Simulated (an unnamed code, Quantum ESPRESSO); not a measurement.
## LiSc in the Bh ordering: electron–phonon coupling with Quantum ESPRESSO

Aim: mode couplings and λ of LiSc in the Bh ordering by double-delta sums in Quantum ESPRESSO. The first relaxation steps of the session are not shown, so no cell shown is the starting entry, unless a step says so.

Program: the unnamed code and Quantum ESPRESSO 7.5. Level of theory: DFT PBE, scalar-relativistic, plane waves, PAW, in the first sound run; inputs show where later runs differ. Results are calculated unless marked as measured.

The structure was built from a prototype and need not be the compound's stable phase.

## 1. The cell after earlier relaxation steps

It takes space group P-6m2 (No. 187, hexagonal). Conventional cell: a = 3.142 Å, b = 3.142 Å, c = 5.315 Å, α = 90.00°, β = 90.00°, γ = 120.00°. Nearest to Li lie 6 Li at 3.14 Å and 6 Sc at 3.22 Å. Nearest to Sc lie 6 Sc at 3.14 Å and 6 Li at 3.22 Å. Farther neighbours are not listed.

## 2. Relaxing tightly for phonons

Residual forces and stress shift phonon frequencies, so the cell is relaxed again, with tight thresholds and the mesh and smearing of this input. Earlier relaxation steps are not shown.

File input.yaml:

```yaml
crystal:
  lattice:
    - [3.1419433312, -2.8355e-06, 0.0]
    - [-1.57096921, 2.7210041598, 0.0]
    - [0.0, 0.0, 5.3147706614]
  atoms:
    - { symbol: Li, position: [0.3333333333, 0.6666666667, 0.25] }
    - { symbol: Sc, position: [0.6666666667, 0.3333333333, 0.75] }
kpoints:
  mp_grid: { grid: [12, 12, 6] }
hamiltonian:
  xc: pbe
scf:
  occupations: { method: methfessel_paxton, width: 0.2 }
output:
  forces: true
  stress: true
  eigenvalues: true
relax:
  adjacent_minimum: "off"
  f_tol: 0.001
  max_steps: 60
  cell: { stress_tol: 0.01 }
```

Launch:

```console
dft run input.yaml --threads 4 --pin off --max-ram 8192MiB --backend cpu --events-out ev --progress --plain --runs-dir out
```

Numbers of over 12 decimals in the logs are rounded to 6 here.

What it wrote:

```text
[the first part of the log is left out]
  E_hartree    = 426.819268
  E_xc         = -113.846819
  E_vxc        = -141.367480  (∫ρ·V_xc dr)
  E_paw        = -976.744228  (= ΣΔE_a)
  E_vpaw       = -129.071449  (= ΣTr[D̂ρ^β])
  E_aug_tail   = 0.000027  (compensation charges beyond the density's cutoff)
  E_ewald      = -803.110233
  E_smearing   = 0.001286  (= −TS)
  E_closure    = 0.000000  (closes the sum)
  Σ components = -2340.078817   (vs F -2340.078817, Δ=0.00e0)
--- Forces (eV/Å), atoms counted from 1 ---
  atom   1  Li    -0.00000000    -0.00000000    -0.00000000
  atom   2  Sc    -0.00000000     0.00000000     0.00000000
  max |Σ_I F_I| component: 3.06e-17 eV/Å
--- Stress (GPa, compression-positive) ---
        0.000946      -0.000000       0.000000
        0.000000       0.000946      -0.000000
        0.000000      -0.000000      -0.000000
  P = ⅓ Tr σ = 0.0006 GPa (0.006 kbar)
--- Band table (eV; the first three rows and the last of 76) ---
  k-point 0: bands = ["-44.2497", "-40.5204", "-22.8899", "-22.6444", "-22.6444", "0.9152", "4.6223", "5.3495", "7.0130", "7.0130", "8.4859"]
  k-point 1: bands = ["-44.2496", "-40.5204", "-22.8900", "-22.6444", "-22.6444", "1.0215", "4.1308", "5.6208", "7.0151", "7.0151", "8.4795"]
  k-point 2: bands = ["-44.2496", "-40.5205", "-22.8901", "-22.6443", "-22.6443", "1.2925", "3.4144", "5.8548", "7.0192", "7.0192", "8.4667"]
  k-point 75: bands = ["-44.1799", "-40.5105", "-22.9408", "-22.9398", "-22.8179", "5.4831", "5.6151", "5.7446", "6.0395", "7.5713", "7.8432"]
--- Relaxed structure (3 steps of the walk, 3 accepted, 1 SCFs on fresh bases) ---
  F+E_penalty+E_count = -2340.07881660 eV   max|allowed force component| = 1.706e-17 eV/Å   (the final SCF, on the basis selected at the relaxed cell)
  cell:  # Å, volume = 45.4215 Å³
    - [3.144647, -2.8379312590542092e-6, 0]
    - [-1.572321, 2.723346, 0]
    - [1.1838737769326288e-19, 0, 5.303799]
  atoms:
    - { symbol: Li, position: [0.333333, 0.666667, 0.25] }
    - { symbol: Sc, position: [0.666667, 0.333333, 0.75] }
```

The job ended after 4.5 s (4 threads of Arm Neoverse V1, shared host; peak memory 0.39 GiB).

Step by step:

```csv
step,energy less that of the first step (eV),largest force component (eV/Å),pressure (GPa),volume (Å³)
1,0.0000,0.0000,0.00,45.44
2,0.0000,0.0000,0.00,45.43
3,0.0000,0.0000,0.00,45.42
4,0.0000,0.0000,0.00,45.42
```

The log counts 1 steps on a newly chosen plane-wave basis, not all of them marked here; energy and pressure can jump at such steps.

```csv
"conventional cell, symmetrised",before,after,change
a (Å),3.142,3.145,+0.1 %
b (Å),3.142,3.145,+0.1 %
c (Å),5.315,5.304,-0.2 %
volume (Å³/atom),22.72,22.71,-0.0 %
```

The relaxed structure:

```cif
data_structure
_symmetry_space_group_name_H-M 'P 1'
_symmetry_Int_Tables_number 1
_cell_length_a 3.1446
_cell_length_b 3.1446
_cell_length_c 5.3038
_cell_angle_alpha 90.000
_cell_angle_beta 90.000
_cell_angle_gamma 120.000
_cell_volume 45.42
loop_
_atom_site_label
_atom_site_type_symbol
_atom_site_fract_x
_atom_site_fract_y
_atom_site_fract_z
_atom_site_occupancy
Li1 Li 0.33333 0.66667 0.25000 1
Sc2 Sc 0.66667 0.33333 0.75000 1
```

Numbers from this step:

* pressure: 6.31e-4 GPa
* volume per atom: 22.71 Å³
* metallic on mesh: yes
* gap on the k-mesh: 0 eV

The largest force is now zero by symmetry and the largest stress component 9.5e-4 GPa.

## 3. Second program, ground state

ph.x needs a tightly converged ground state on the same k mesh; the cell is that of the step before.

This step: DFT PBE, scalar-relativistic, plane waves, GBRV ultrasoft pseudopotentials (Quantum ESPRESSO 7.5).

File pw.in:

```
&control
   calculation = 'scf'
   prefix = 'x'
   outdir = './tmp'
   pseudo_dir = './pseudo'
   tprnfor = .true.
   tstress = .true.
/
&system
   ibrav = 0
   nat = 2
   ntyp = 2
   ecutwfc = 52.0
   ecutrho = 416.0
   occupations = 'smearing'
   smearing = 'mp'
   degauss = 0.01469973
   nbnd = 16
/
&electrons
   conv_thr = 1.0d-11
   mixing_beta = 0.5
/
ATOMIC_SPECIES
 Li      6.9400  Li.upf
 Sc     44.9559  Sc.upf
CELL_PARAMETERS angstrom
     3.144646971   -0.000002838    0.000000000
    -1.572321028    2.723345582    0.000000000
     0.000000000    0.000000000    5.303799273
ATOMIC_POSITIONS crystal
 Li     0.333333333   0.666666667   0.250000000
 Sc     0.666666667   0.333333333   0.750000000
K_POINTS automatic
 8 8 4 0 0 0
```

Launch:

```console
OMP_NUM_THREADS=1 mpirun -n 4 pw.x -nk 4 -in pw.in > pw.x.log
```

What it wrote:

```text
Program PWSCF v.7.5

     This program is part of the open-source Quantum ESPRESSO suite
     for quantum simulation of materials; please cite
         "P. Giannozzi et al., J. Phys.:Condens. Matter 21 395502 (2009);
         "P. Giannozzi et al., J. Phys.:Condens. Matter 29 465901 (2017);
         "P. Giannozzi et al., J. Chem. Phys. 152 154105 (2020);
     in publications or presentations arising from this work. More details at

     Message from routine setup:
     using ibrav=0 with symmetry is DISCOURAGED, use correct ibrav instead

     G-vector sticks info
     --------------------
     sticks:   dense  smooth     PW     G-vecs:    dense   smooth      PW
     Sum        1027     511    151                44015    15509    2611

     Using Slab Decomposition

     bravais-lattice index     =            0
     lattice parameter (alat)  =       5.9425  a.u.
     unit-cell volume          =     306.5195 (a.u.)^3
     number of atoms/cell      =            2
     number of atomic types    =            2
     number of electrons       =        14.00
     number of Kohn-Sham states=           16
     kinetic-energy cutoff     =      52.0000  Ry
     charge density cutoff     =     416.0000  Ry
     scf convergence threshold =      1.0E-11
     mixing beta               =       0.5000
     number of iterations used =            8  plain     mixing
     Exchange-correlation= SLA  PW   PBE  PBE
                           (   1   4   3   4   0   0   0)

     celldm(1)=   5.942522  celldm(2)=   0.000000  celldm(3)=   0.000000
     celldm(4)=   0.000000  celldm(5)=   0.000000  celldm(6)=   0.000000

     crystal axes: (cart. coord. in units of alat)
               a(1) = (   1.000000  -0.000001   0.000000 )
               a(2) = (  -0.499999   0.866026   0.000000 )
               a(3) = (   0.000000   0.000000   1.686612 )

     reciprocal axes: (cart. coord. in units 2 pi/alat)
               b(1) = (  1.000001  0.577349 -0.000000 )
               b(2) = (  0.000001  1.154701 -0.000000 )
               b(3) = ( -0.000000 -0.000000  0.592905 )

     PseudoPot. # 1 for Li read from file:
     ./pseudo/Li.upf
     Pseudo is Ultrasoft, Zval =  3.0
     Using radial grid of  751 points,  5 beta functions with:
                l(1) =   0
                l(2) =   0
                l(3) =   0
                l(4) =   1
                l(5) =   1
     Q(r) pseudized with 10 coefficients,  rinner =    1.150   1.150   1.150

     PseudoPot. # 2 for Sc read from file:
     ./pseudo/Sc.upf
     Pseudo is Ultrasoft + core correction, Zval = 11.0
     Using radial grid of  849 points,  6 beta functions with:
                l(1) =   0
                l(2) =   0
                l(3) =   1
                l(4) =   1
                l(5) =   2
                l(6) =   2
     Q(r) pseudized with  6 coefficients,  rinner =    1.200   1.200   1.200
                                                       1.200   1.200

     atomic species   valence    mass     pseudopotential
     Li                3.00     6.94000     Li( 1.00)
     Sc               11.00    44.95590     Sc( 1.00)

      6 Sym. Ops. (no inversion) found ( 3 have fractional translation)

   Cartesian axes

     site n.     atom                  positions (alat units)
         1        Li     tau(   1) = (   0.0000005   0.5773503   0.4216530  )
         2        Sc     tau(   2) = (   0.5000003   0.2886747   1.2649590  )

     number of k points=    36  Methfessel-Paxton smearing, width (Ry)=  0.0147
                       cart. coord. in units 2pi/alat
        k(    1) = (   0.0000000   0.0000000   0.0000000), wk =   0.0078125
        k(    2) = (   0.0000000   0.0000000   0.1482261), wk =   0.0156250
        k(    3) = (   0.0000000   0.0000000  -0.2964523), wk =   0.0078125
        k(    4) = (   0.0000001   0.1443376   0.0000000), wk =   0.0468750
        k(    5) = (   0.0000001   0.1443376   0.1482261), wk =   0.0937500
        k(    6) = (   0.0000001   0.1443376  -0.2964523), wk =   0.0468750
        k(    7) = (   0.0000003   0.2886751   0.0000000), wk =   0.0468750
        k(    8) = (   0.0000003   0.2886751   0.1482261), wk =   0.0937500
        k(    9) = (   0.0000003   0.2886751  -0.2964523), wk =   0.0468750
        k(   10) = (   0.0000004   0.4330127   0.0000000), wk =   0.0468750
        k(   11) = (   0.0000004   0.4330127   0.1482261), wk =   0.0937500
        k(   12) = (   0.0000004   0.4330127  -0.2964523), wk =   0.0468750
        k(   13) = (  -0.0000005  -0.5773503   0.0000000), wk =   0.0234375
        k(   14) = (  -0.0000005  -0.5773503   0.1482261), wk =   0.0468750
        k(   15) = (  -0.0000005  -0.5773503  -0.2964523), wk =   0.0234375
        k(   16) = (   0.1250002   0.2165062   0.0000000), wk =   0.0468750
[...]
k(   29) = (   0.1249997  -0.3608440   0.1482261), wk =   0.0937500
        k(   30) = (   0.1249997  -0.3608440  -0.2964523), wk =   0.0468750
        k(   31) = (   0.2500004   0.4330125   0.0000000), wk =   0.0468750
        k(   32) = (   0.2500004   0.4330125   0.1482261), wk =   0.0937500
        k(   33) = (   0.2500004   0.4330125  -0.2964523), wk =   0.0468750
        k(   34) = (   0.2500005   0.5773500   0.0000000), wk =   0.0468750
        k(   35) = (   0.2500005   0.5773500   0.1482261), wk =   0.0937500
        k(   36) = (   0.2500005   0.5773500  -0.2964523), wk =   0.0468750

     Dense  grid:    44015 G-vectors     FFT dimensions: (  40,  40,  72)

     Smooth grid:    15509 G-vectors     FFT dimensions: (  27,  27,  48)

     Initial potential from superposition of free atoms

     starting charge      13.5469, renormalised to      14.0000
     Starting wfcs are   18 randomized atomic wfcs

     Self-consistent Calculation

     iteration #  1     ecut=    52.00 Ry     beta= 0.50
     Davidson diagonalization with overlap
     ethr =  1.00E-02,  avg # of iterations =  3.7

     total energy              =    -108.47092776 Ry
     estimated scf accuracy    <       0.72257505 Ry

     iteration #  2     ecut=    52.00 Ry     beta= 0.50
     Davidson diagonalization with overlap
     ethr =  5.16E-03,  avg # of iterations =  2.0

     total energy              =    -108.61917661 Ry
     estimated scf accuracy    <       0.88001819 Ry

     iteration #  3     ecut=    52.00 Ry     beta= 0.50
     Davidson diagonalization with overlap
     ethr =  5.16E-03,  avg # of iterations =  1.0

     total energy              =    -108.76282560 Ry
     estimated scf accuracy    <       0.01144164 Ry

     iteration #  4     ecut=    52.00 Ry     beta= 0.50
     Davidson diagonalization with overlap
     ethr =  8.17E-05,  avg # of iterations =  2.9

     total energy              =    -108.76476581 Ry
     estimated scf accuracy    <       0.00057364 Ry

     iteration #  5     ecut=    52.00 Ry     beta= 0.50
     Davidson diagonalization with overlap
     ethr =  4.10E-06,  avg # of iterations =  5.5

     total energy              =    -108.76480482 Ry
     estimated scf accuracy    <       0.00031306 Ry

     iteration #  6     ecut=    52.00 Ry     beta= 0.50
     Davidson diagonalization with overlap
     ethr =  2.24E-06,  avg # of iterations =  1.4

     total energy              =    -108.76485737 Ry
     estimated scf accuracy    <       0.00004172 Ry

     iteration #  7     ecut=    52.00 Ry     beta= 0.50
     Davidson diagonalization with overlap
     ethr =  2.98E-07,  avg # of iterations =  1.4

     total energy              =    -108.76486645 Ry
     estimated scf accuracy    <       0.00000299 Ry

     iteration #  8     ecut=    52.00 Ry     beta= 0.50
     Davidson diagonalization with overlap
     ethr =  2.13E-08,  avg # of iterations =  2.0

     total energy              =    -108.76486709 Ry
     estimated scf accuracy    <       0.00000010 Ry

     iteration #  9     ecut=    52.00 Ry     beta= 0.50
     Davidson diagonalization with overlap
     ethr =  7.01E-10,  avg # of iterations =  2.6

     total energy              =    -108.76486710 Ry
     estimated scf accuracy    <       0.00000021 Ry

     iteration # 10     ecut=    52.00 Ry     beta= 0.50
     Davidson diagonalization with overlap
     ethr =  7.01E-10,  avg # of iterations =  2.1

     total energy              =    -108.76486714 Ry
     estimated scf accuracy    <          1.6E-09 Ry

     iteration # 11     ecut=    52.00 Ry     beta= 0.50
     Davidson diagonalization with overlap
     ethr =  1.15E-11,  avg # of iterations =  2.8

     total energy              =    -108.76486714 Ry
     estimated scf accuracy    <          2.2E-10 Ry

     iteration # 12     ecut=    52.00 Ry     beta= 0.50
     Davidson diagonalization with overlap
     ethr =  1.57E-12,  avg # of iterations =  2.1

     End of self-consistent calculation

          k = 0.0000 0.0000 0.0000 (  1943 PWs)   bands (ev):

   -44.3070 -40.5747 -22.9410 -22.7044 -22.7044   0.8657   4.5734   5.2998
     6.9631   6.9631   8.4416   8.4416  10.4466  18.1166  18.1166  18.5327

          k = 0.0000 0.0000 0.1482 (  1955 PWs)   bands (ev):

   -44.3070 -40.5747 -22.9412 -22.7044 -22.7044   1.0948   3.7109   5.7107
     6.9673   6.9673   8.4287   8.4287  11.3809  17.1307  18.1056  18.1056

          k = 0.0000 0.0000-0.2965 (  1908 PWs)   bands (ev):

   -44.3070 -40.5748 -22.9413 -22.7044 -22.7044   1.4360   3.0039   5.8751
     6.9714   6.9714   8.4160   8.4160  13.0179  14.8512  18.0784  18.0786

          k = 0.0000 0.1443 0.0000 (  1938 PWs)   bands (ev):

   -44.2980 -40.5734 -22.9316 -22.7681 -22.7189   1.2095   4.8170   5.2820
     6.6668   7.2355   8.3624   8.6053  10.4704  16.1599  17.0371  18.7980

          k = 0.0000 0.1443 0.1482 (  1935 PWs)   bands (ev):

   -44.2980 -40.5734 -22.9318 -22.7681 -22.7189   1.4489   3.8925   5.8317
     6.6739   7.2400   8.3059   8.3446  11.6037  16.2212  17.1959  17.5142

          k = 0.0000 0.1443-0.2965 (  1920 PWs)   bands (ev):

   -44.2980 -40.5735 -22.9320 -22.7681 -22.7189   1.8233   3.1653   6.0632
     6.6818   7.2446   8.1124   8.3270  13.4549  14.8659  16.7070  17.3673

          k = 0.0000 0.2887 0.0000 (  1944 PWs)   bands (ev):

   -44.2762 -40.5703 -22.9195 -22.9088 -22.7538   2.1488   5.2278   5.3173
     6.2278   7.9707   8.1774   9.1295  10.4785  13.3729  15.5952  17.1868

          k = 0.0000 0.2887 0.1482 (  1944 PWs)   bands (ev):

   -44.2762 -40.5703 -22.9195 -22.9091 -22.7538   2.4027   4.3483   5.8791
     6.3544   7.9753   8.1486   8.1811  11.9693  13.7047  15.9104  16.4289

          k = 0.0000 0.2887-0.2965 (  1934 PWs)   bands (ev):

[...]
k = 0.0000 0.4330 0.0000 (  1938 PWs)   bands (ev):

[...]
k = 0.0000 0.4330 0.1482 (  1951 PWs)   bands (ev):

[...]
k = 0.0000 0.4330-0.2965 (  1942 PWs)   bands (ev):

[...]
k =-0.0000-0.5774 0.0000 (  1938 PWs)   bands (ev):

[...]
k =-0.0000-0.5774 0.1482 (  1952 PWs)   bands (ev):

[...]
k =-0.0000-0.5774-0.2965 (  1948 PWs)   bands (ev):

[...]
k = 0.1250 0.2165 0.0000 (  1943 PWs)   bands (ev):

[...]
k = 0.1250 0.2165 0.1482 (  1939 PWs)   bands (ev):

[...]
k = 0.1250 0.2165-0.2965 (  1926 PWs)   bands (ev):

[...]
k = 0.1250 0.3608 0.0000 (  1939 PWs)   bands (ev):

[...]
k = 0.1250 0.3608 0.1482 (  1940 PWs)   bands (ev):

[...]
k = 0.1250 0.3608-0.2965 (  1946 PWs)   bands (ev):

[...]
k = 0.1250 0.5052 0.0000 (  1948 PWs)   bands (ev):

[...]
k = 0.1250 0.5052 0.1482 (  1942 PWs)   bands (ev):

[...]
k = 0.1250 0.5052-0.2965 (  1938 PWs)   bands (ev):

[...]
k = 0.1250-0.5052 0.0000 (  1948 PWs)   bands (ev):

[...]
k = 0.1250-0.5052 0.1482 (  1942 PWs)   bands (ev):

[...]
k = 0.1250-0.5052-0.2965 (  1938 PWs)   bands (ev):

[...]
k = 0.1250-0.3608 0.0000 (  1939 PWs)   bands (ev):

[...]
k = 0.1250-0.3608 0.1482 (  1940 PWs)   bands (ev):

[...]
k = 0.1250-0.3608-0.2965 (  1946 PWs)   bands (ev):

[...]
k = 0.2500 0.4330 0.0000 (  1945 PWs)   bands (ev):

[...]
k = 0.2500 0.4330 0.1482 (  1934 PWs)   bands (ev):

[...]
k = 0.2500 0.4330-0.2965 (  1936 PWs)   bands (ev):

   -44.2451 -40.5659 -23.0483 -22.8858 -22.8771   4.7456   4.9360   5.4805
     6.8201   7.2978   7.5662   9.7374  11.0187  13.0902  13.4174  13.4195

          k = 0.2500 0.5774 0.0000 (  1939 PWs)   bands (ev):

   -44.2387 -40.5650 -23.0513 -22.9368 -22.8699   4.9889   5.5360   5.6992
     6.1206   6.6463   8.9112  10.0238  11.0032  12.3414  13.5331  13.8411

          k = 0.2500 0.5774 0.1482 (  1950 PWs)   bands (ev):

   -44.2387 -40.5649 -23.0513 -22.9368 -22.8702   5.0714   5.4327   5.7605
     6.3140   6.6368   8.9883   9.5871  10.9297  11.8979  12.8269  13.8052

          k = 0.2500 0.5774-0.2965 (  1936 PWs)   bands (ev):

   -44.2387 -40.5649 -23.0513 -22.9367 -22.8704   5.1929   5.2916   5.8244
     6.2642   7.4766   7.7248  10.2304  10.5240  11.6169  12.7932  13.2246

     the Fermi energy is     5.3585 ev

!    total energy              =    -108.76486714 Ry
     estimated scf accuracy    <          6.6E-12 Ry
     smearing contrib. (-TS)   =      -0.00036634 Ry
     internal energy E=F+TS    =    -108.76450080 Ry

     The total energy is F=E-TS. E is the sum of the following terms:
     one-electron contribution =     -65.18199127 Ry
     hartree contribution      =      32.13935873 Ry
     xc contribution           =     -16.69435488 Ry
     ewald contribution        =     -59.02751338 Ry

     convergence has been achieved in  12 iterations

     Forces acting on atoms (cartesian axes, Ry/au):

     atom    1 type  1   force =     0.00000000    0.00000000   -0.00000000
     atom    2 type  2   force =    -0.00000000   -0.00000000    0.00000000

     Total force =     0.000000     Total SCF correction =     0.000000

     Computing stress (Cartesian axis) and pressure

          total   stress  (Ry/bohr**3)                   (kbar)     P=        0.53
  -0.00001091  -0.00000000   0.00000000           -1.61       -0.00        0.00
  -0.00000000  -0.00001091   0.00000000           -0.00       -1.61        0.00
   0.00000000   0.00000000   0.00003267            0.00        0.00        4.81

     Writing all to output data dir ./tmp/x.save/ :
     XML data file, charge density, pseudopotentials, collected wavefunctions

   JOB DONE.
```

This step gave:

| Quantity | Value |
| --- | --- |
| pressure | 0.05300 GPa |

With these potentials, mesh and smearing the cell is at 0.053 GPa.

(Continued in part 2 of 3.)

[Logs are printed without paths, hosts, clocks, repeated set-up lines and the standing remarks that a program may print on its own settings, such as how far it seeks lower states.]

[Hosts, paths, dates, database ids (printed as entryN), source tags and the programs' standing remarks are cut or masked in the printed files.]
